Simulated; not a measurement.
# Straining BN (honeycomb monolayer): density functionals against G0W0, part 2 of 3

Wanted: gap changes of BN (honeycomb monolayer) under several strains (per length; ions relaxed at each).

A semilocal functional, HSE06 and G0W0, plane waves, PAW. Known limits of the many-body steps: not at the basis limit; coarse mesh for a sheet.

So far. Step 5 (Biaxial in xy +4.0 %: PBE): The gap is direct, at (0.333, 0.333, 0.000). Step 6 (Biaxial in xy +4.0 %: G0W0): The gap on the mesh goes from 4.36 eV to 6.30 eV, a correction of +1.94 eV, though a band edge has moved to another state.

## (7) Biaxial in xy +4.0 %: HSE06

This step: DFT, HSE06, plane waves, PAW; PAW set soft_1.

input.yaml reads:

```yaml
crystal:
  lattice:
    - [2.6118162452, 0.0, 0.0]
    - [-1.3059081226, 2.2618992184, 0.0]
    - [0.0, 0.0, 23.2]
  atoms:
    - { symbol: B, position: [0.3333333333, 0.6666666667, 0.5] }
    - { symbol: "N", position: [0.6666666667, 0.3333333333, 0.5] }
  periodic: [true, true, false]
kpoints:
  mp_grid: { grid: [9, 9, 1] }
  band_path:
    path: [[0.0, 0.0, 0.0], [0.5, 0.0, 0.0], [0.3333333333, 0.3333333333, 0.0]]
    npoints: 1
hamiltonian:
  xc: hse06
  pseudopotentials: { kind: paw, paw: { folder: soft_1 } }
scf:
  occupations: { method: fixed }
  n_extra_bands: 4
output:
  eigenvalues: true
```

Launch:

```sh
dft run input.yaml --threads 4 --pin off --max-ram 17510MiB --backend cpu --events-out ev --progress --plain --runs-dir out
```

Numbers of over 12 decimals in the logs are rounded to 6 here.

Output:

```text
[...]
Crystal: 2 atoms, lattice volume = 137.058 Å³
Basis set: ecut = 420 eV, 2735 PW (Γ)
Bands: 8, of which v1, the nominal top of the filled ones, is band 4 counted from 1 (3 counted from 0)
Symmetry: 12 space group operations
[...]
k-points: 12 of 81 (time reversal used)
[...]
SCF 3 converged in 2 iterations: F = -542.292228 eV  dr2 = 2.54e-8
[...]
Free energy (F): -542.292228 eV
Frozen-core exchange: fock
[...]
Internal energy: -542.292228 eV  (E = F + TS)
E sigma→0 (E₀):  -542.292228 eV
Fermi energy:    -6.731882 eV
[...]
--- Band table (eV; the first three rows and the last of 12) ---
[...]
the weakly bound empty levels are not read free of the cell's end (exact_exchange)
```

The job ended after 18 s (4 threads of Arm Neoverse V2, shared host; peak memory 1.8 GiB; 67 s of CPU time).

Numbers from this step:

| Property | Result |
| --- | --- |
| gap | 5.754 eV |
| valence top at | K |
| conduction bottom at | K |
| least direct gap | 5.754 eV |
| ionisation potential (top face) | 6.732 eV |
| electron affinity (top face) | 0.9777 eV |

The gap stands +1.40 eV against PBE.

## (8) Biaxial in xy +0.5 %: PBE

This step: DFT, PBE, plane waves, PAW; PAW set soft_1.

The cell differs from the one that the last finished run ended in (a 2.612 → 2.524 Å, b 2.612 → 2.524 Å).

Changes to input.yaml since step 7:

```diff
@@ -2,4 +2,4 @@
   lattice:
-    - [2.6118162452, 0.0, 0.0]
-    - [-1.3059081226, 2.2618992184, 0.0]
+    - [2.5239185831, 0.0, 0.0]
+    - [-1.2619592915, 2.18577761, 0.0]
     - [0.0, 0.0, 23.2]
@@ -15,6 +15,6 @@
 hamiltonian:
-  xc: hse06
+  xc: pbe
   pseudopotentials: { kind: paw, paw: { folder: soft_1 } }
 scf:
-  occupations: { method: fixed }
+  occupations: { method: fermi_dirac, width: 0.02 }
   n_extra_bands: 4
@@ -22 +22,5 @@
   eigenvalues: true
+  write_density: true
+  write_potential: true
+  elf: true
+  volumetric_format: npy
```

Output:

```text
[...]
Crystal: 2 atoms, lattice volume = 127.988 Å³
Basis set: ecut = 420 eV, 2543 PW (Γ)
Bands: 8, of which v1, the nominal top of the filled ones, is band 4 counted from 1 (3 counted from 0)
Symmetry: 12 space group operations
[...]
k-points: 12 of 81 (time reversal used)
[...]
SCF iter   1: F=—  HF=-544.223171 eV  |F-HF|=—  |Δ(HF+E_count)|=         —  Δρ=6.19e-2  dr2=5.08e0  ethr=3.10e-3  ⟨swp⟩=9.8  Hψ=1113  notcnv=0
[...]
SCF iter   7: F=-542.431326 eV  HF=-542.431326 eV  |F-HF|=2.69e-8  |Δ(HF+E_count)|=   7.84e-7  Δρ=6.50e-6  dr2=5.16e-8  ethr=1.25e-9  ⟨swp⟩=8.7  Hψ=927  notcnv=0
SCF 1 converged in 7 iterations: F = -542.431326 eV  dr2 = 5.16e-8
[...]
SCF converged after 7 iterations
Free energy (F): -542.431326 eV
[...]
Internal energy: -542.431326 eV  (E = F + TS)
E sigma→0 (E₀):  -542.431326 eV
Fermi energy:    -3.525218 eV
[...]
--- Band table (eV; the first three rows and the last of 12) ---
[...]
° read free of the cell's end (the report's vacuum.weakly_bound_levels)
```

Elapsed: 0.81 s, on 4 threads; peak memory 0.33 GiB; 2.6 s of CPU time.

Numbers from this step:

| Property | Result |
| --- | --- |
| gap | 4.625 eV |
| valence top at | K |
| conduction bottom at | K |
| least direct gap | 4.625 eV |
| ionisation potential (top face) | 5.838 eV |
| electron affinity (top face) | 1.213 eV |

The gap is direct, at (0.333, 0.333, 0.000).

## (9) Biaxial in xy +0.5 %: G0W0

This step: G0W0 on PBE, plane waves, PAW; PAW set soft_1.

input.yaml, the sections that differ from step 8:

```yaml
kpoints:
  mp_grid: { grid: [9, 9, 1] }
scf:
  occupations: { method: fixed }
gw:
  n_empty_bands: 133
  ecut_chi: 60.0
  qp_bands: [v2, c2]
  qp_kpoints: band_edges
  screening: { model: contour_deformation }
# crystal, hamiltonian: as in step 8
# output: removed
```

Output:

```text
[...]
Crystal: 2 atoms, lattice volume = 127.988 Å³
Basis set: ecut = 420 eV, 2543 PW (Γ)
Bands: 8, of which v1, the nominal top of the filled ones, is band 4 counted from 1 (3 counted from 0)
Symmetry: 12 space group operations
[...]
k-points: 12 of 81 (time reversal used)
[...]
1     6      0.1415    -0.6678    -0.9153    -1.9326  0.9376     0.4917     0.4909  root
[...]
11     3    -12.9737   -23.8062     5.0986   -17.2269  0.7301   -14.5163   -14.4544  root
    11     4     -5.8380   -20.5503     2.4865   -17.1504  0.7958    -6.7622    -6.7514  root
    11     5     -1.2129    -6.0552    -3.7316   -11.4244  0.8171     0.4635     0.4247  root
    11     6      6.4676    -2.4440    -3.1945    -6.7408  0.8554     7.5007     7.5698  root
[key lines of the parts left out:]
SCF converged after 8 iterations
Free energy (F): -542.431326 eV
Fermi energy:    -5.837969 eV
```

The job ended after 18 s (4 threads; peak memory 0.66 GiB; 66 s of CPU time).

This step gave:

| Quantity | Value |
| --- | --- |
| bands summed | 137 |
| plane waves in the screening matrix | 155 |
| G0W0 gap on the mesh | 6.266 eV |
| k of the valence top | 0.3333, 0.3333, 0 |
| k of the conduction bottom | 0, 0, 0 |
| starting gap on the mesh | 4.625 eV |
| least direct G0W0 gap on the computed points | 7.176 eV |

The gap on the mesh goes from 4.63 eV to 6.27 eV, a correction of +1.64 eV, though a band edge has moved to another state.

## (10) Biaxial in xy +0.5 %: HSE06

This step: DFT, HSE06, plane waves, PAW; PAW set soft_1.

input.yaml reads:

```yaml
crystal:
  lattice:
    - [2.5239185831, 0.0, 0.0]
    - [-1.2619592915, 2.18577761, 0.0]
    - [0.0, 0.0, 23.2]
  atoms:
    - { symbol: B, position: [0.3333333333, 0.6666666667, 0.5] }
    - { symbol: "N", position: [0.6666666667, 0.3333333333, 0.5] }
  periodic: [true, true, false]
kpoints:
  mp_grid: { grid: [9, 9, 1] }
  band_path:
    path: [[0.0, 0.0, 0.0], [0.5, 0.0, 0.0], [0.3333333333, 0.3333333333, 0.0]]
    npoints: 1
hamiltonian:
  xc: hse06
  pseudopotentials: { kind: paw, paw: { folder: soft_1 } }
scf:
  occupations: { method: fixed }
  n_extra_bands: 4
output:
  eigenvalues: true
```

Output:

```text
[...]
Crystal: 2 atoms, lattice volume = 127.988 Å³
Basis set: ecut = 420 eV, 2543 PW (Γ)
Bands: 8, of which v1, the nominal top of the filled ones, is band 4 counted from 1 (3 counted from 0)
Symmetry: 12 space group operations
[...]
k-points: 12 of 81 (time reversal used)
[...]
SCF 3 converged in 2 iterations: F = -542.524598 eV  dr2 = 1.90e-8
[...]
Free energy (F): -542.524598 eV
Frozen-core exchange: fock
[...]
Internal energy: -542.524598 eV  (E = F + TS)
E sigma→0 (E₀):  -542.524598 eV
Fermi energy:    -6.612698 eV
[...]
--- Band table (eV; the first three rows and the last of 12) ---
[...]
the weakly bound empty levels are not read free of the cell's end (exact_exchange)
```

The job ended after 17 s (4 threads; peak memory 1.6 GiB; 63 s of CPU time).

This step gave:

```yaml
gap: 5.704 eV
valence_top_at: K
conduction_bottom_at: Γ
least_direct_gap: 6.032 eV
ionisation_potential_top_face: 6.613 eV
electron_affinity_top_face: 0.9090 eV
```

The gap stands +1.08 eV against PBE, and the conduction bottom moves to Γ.

## (11) Uniaxial along x -1.0 %: PBE

This step: DFT, PBE, plane waves, PAW; PAW set soft_1.

The cell differs from the one that the last finished run ended in (a 2.524 → 2.486 Å, b 2.524 → 2.505 Å, γ 120.0 → 119.8°).

input.yaml reads:

```yaml
crystal:
  lattice:
    - [2.4862481565, 0.0, 0.0]
    - [-1.2431240782, 2.1749030946, 0.0]
    - [0.0, 0.0, 23.2]
  atoms:
    - { symbol: B, position: [0.3336983431, 0.6673966862, 0.5] }
    - { symbol: "N", position: [0.6663016569, 0.3326033138, 0.5] }
  periodic: [true, true, false]
kpoints:
  mp_grid: { grid: [9, 9, 1] }
  band_path:
    path: [[0.0, 0.0, 0.0], [0.5, 0.0, 0.0], [0.3333333333, 0.3333333333, 0.0]]
    npoints: 1
hamiltonian:
  xc: pbe
  pseudopotentials: { kind: paw, paw: { folder: soft_1 } }
scf:
  occupations: { method: fermi_dirac, width: 0.02 }
  n_extra_bands: 4
output:
  eigenvalues: true
  write_density: true
  write_potential: true
  elf: true
  volumetric_format: npy
```

Output:

```text
[...]
Crystal: 2 atoms, lattice volume = 125.450 Å³
Basis set: ecut = 420 eV, 2411 PW (Γ)
Bands: 8, of which v1, the nominal top of the filled ones, is band 4 counted from 1 (3 counted from 0)
Symmetry: 4 space group operations
[...]
k-points: 25 of 81 (time reversal used)
[...]
SCF iter   1: F=—  HF=-544.323903 eV  |F-HF|=—  |Δ(HF+E_count)|=         —  Δρ=6.38e-2  dr2=5.27e0  ethr=3.10e-3  ⟨swp⟩=9.8  Hψ=2341  notcnv=0
[...]
SCF iter   8: F=-542.429187 eV  HF=-542.429187 eV  |F-HF|=1.91e-9  |Δ(HF+E_count)|=   5.72e-8  Δρ=1.70e-6  dr2=3.53e-9  ethr=1.25e-9  ⟨swp⟩=6.4  Hψ=1674  notcnv=0
SCF 1 converged in 8 iterations: F = -542.429187 eV  dr2 = 3.53e-9
[...]
SCF converged after 8 iterations
Free energy (F): -542.429187 eV
[...]
Internal energy: -542.429187 eV  (E = F + TS)
E sigma→0 (E₀):  -542.429187 eV
Fermi energy:    -3.455388 eV
[...]
--- Band table (eV; the first three rows and the last of 25) ---
[...]
° read free of the cell's end (the report's vacuum.weakly_bound_levels)
```

It took 1.4 s on 4 threads; peak memory 0.35 GiB; 5 s of CPU time.

Numbers from this step:

```
gap                             : 4.680 eV
valence top at                  : K
conduction bottom at            : Γ
least direct gap                : 4.703 eV
ionisation potential (top face) : 5.797 eV
electron affinity (top face)    : 1.117 eV
```

The gap is indirect, with the least direct gap 0.02 eV higher.

## (12) Uniaxial along x -1.0 %: G0W0

This step: G0W0 on PBE, plane waves, PAW; PAW set soft_1.

input.yaml, the sections that differ from step 11:

```yaml
kpoints:
  mp_grid: { grid: [9, 9, 1] }
scf:
  occupations: { method: fixed }
gw:
  n_empty_bands: 133
  ecut_chi: 60.0
  qp_bands: [v2, c2]
  qp_kpoints: band_edges
  screening: { model: contour_deformation }
# crystal, hamiltonian: as in step 11
# output: removed
```

Output:

```text
[...]
Crystal: 2 atoms, lattice volume = 125.450 Å³
Basis set: ecut = 420 eV, 2411 PW (Γ)
Bands: 8, of which v1, the nominal top of the filled ones, is band 4 counted from 1 (3 counted from 0)
Symmetry: 4 space group operations
[...]
k-points: 25 of 81 (time reversal used)
[...]
1     6      0.1489    -0.6425    -0.9078    -1.8945  0.9390     0.4938     0.4931  root
[...]
22     3    -11.9463   -23.4443     4.6691   -17.3788  0.7480   -13.3920   -13.3427  root
    22     4     -6.3168   -19.9793     2.4993   -16.4446  0.7952    -7.3673    -7.3522  root
    22     5     -0.7080    -6.6246    -3.6564   -11.9883  0.8169     1.0428     0.9994  root
    22     6      5.9841    -2.8531    -2.8967    -6.8075  0.8340     7.0598     7.0417  root
[key lines of the parts left out:]
SCF converged after 8 iterations
Free energy (F): -542.429187 eV
Fermi energy:    -5.797308 eV
```

It took 43 s on 4 threads; peak memory 0.73 GiB.

Numbers from this step:

```
bands summed                                 : 137
plane waves in the screening matrix          : 147
G0W0 gap on the mesh                         : 6.248 eV
k of the valence top                         : 0.3333, 0.3333, 0
k of the conduction bottom                   : 0, 0, 0
starting gap on the mesh                     : 4.680 eV
least direct G0W0 gap on the computed points : 7.290 eV
```

The gap on the mesh goes from 4.68 eV to 6.25 eV, a correction of +1.57 eV. Between the two edge states, bare exchange in place of the xc potential would open the gap by 5.76 eV, and correlation takes back 4.19 eV.

## (13) Uniaxial along x -1.0 %: HSE06

This step: DFT, HSE06, plane waves, PAW; PAW set soft_1.

input.yaml reads:

```yaml
crystal:
  lattice:
    - [2.4862481565, 0.0, 0.0]
    - [-1.2431240782, 2.1749030946, 0.0]
    - [0.0, 0.0, 23.2]
  atoms:
    - { symbol: B, position: [0.3336983431, 0.6673966862, 0.5] }
    - { symbol: "N", position: [0.6663016569, 0.3326033138, 0.5] }
  periodic: [true, true, false]
kpoints:
  mp_grid: { grid: [9, 9, 1] }
  band_path:
    path: [[0.0, 0.0, 0.0], [0.5, 0.0, 0.0], [0.3333333333, 0.3333333333, 0.0]]
    npoints: 1
hamiltonian:
  xc: hse06
  pseudopotentials: { kind: paw, paw: { folder: soft_1 } }
scf:
  occupations: { method: fixed }
  n_extra_bands: 4
output:
  eigenvalues: true
```

Output:

```text
[...]
Crystal: 2 atoms, lattice volume = 125.450 Å³
Basis set: ecut = 420 eV, 2411 PW (Γ)
Bands: 8, of which v1, the nominal top of the filled ones, is band 4 counted from 1 (3 counted from 0)
Symmetry: 4 space group operations
[...]
k-points: 25 of 81 (time reversal used)
[...]
SCF 3 converged in 2 iterations: F = -542.539148 eV  dr2 = 1.49e-8
[...]
Free energy (F): -542.539148 eV
Frozen-core exchange: fock
[...]
Internal energy: -542.539148 eV  (E = F + TS)
E sigma→0 (E₀):  -542.539148 eV
Fermi energy:    -6.573168 eV
[...]
--- Band table (eV; the first three rows and the last of 25) ---
[...]
the weakly bound empty levels are not read free of the cell's end (exact_exchange)
```

Elapsed: 28 s, on 4 threads; peak memory 2.4 GiB; 99 s of CPU time.

This step gave:

| Quantity | Value |
| --- | --- |
| gap | 5.674 eV |
| valence top at | K |
| conduction bottom at | Γ |
| least direct gap | 6.113 eV |
| ionisation potential (top face) | 6.573 eV |
| electron affinity (top face) | 0.8993 eV |

The gap stands +0.99 eV against PBE.

(Continued in part 3 of 3.)

[Paths, hosts, dates, memory and timing lines, banners, echoed tables and standing remarks are left out of the program output.]

[Logs are printed without paths, hosts, clocks, repeated set-up lines and the standing remarks that a program may print on its own settings, such as how far it seeks lower states.]

[Runs of the session that timed out or met a known fault of the program may be left out.]

[Cells called generated may have been cut or substituted from an entry of the Crystallography Open Database or the Materials Project.]

[Hosts, paths, dates, database ids (printed as entryN), source tags and the programs' standing remarks are cut or masked in the printed files.]
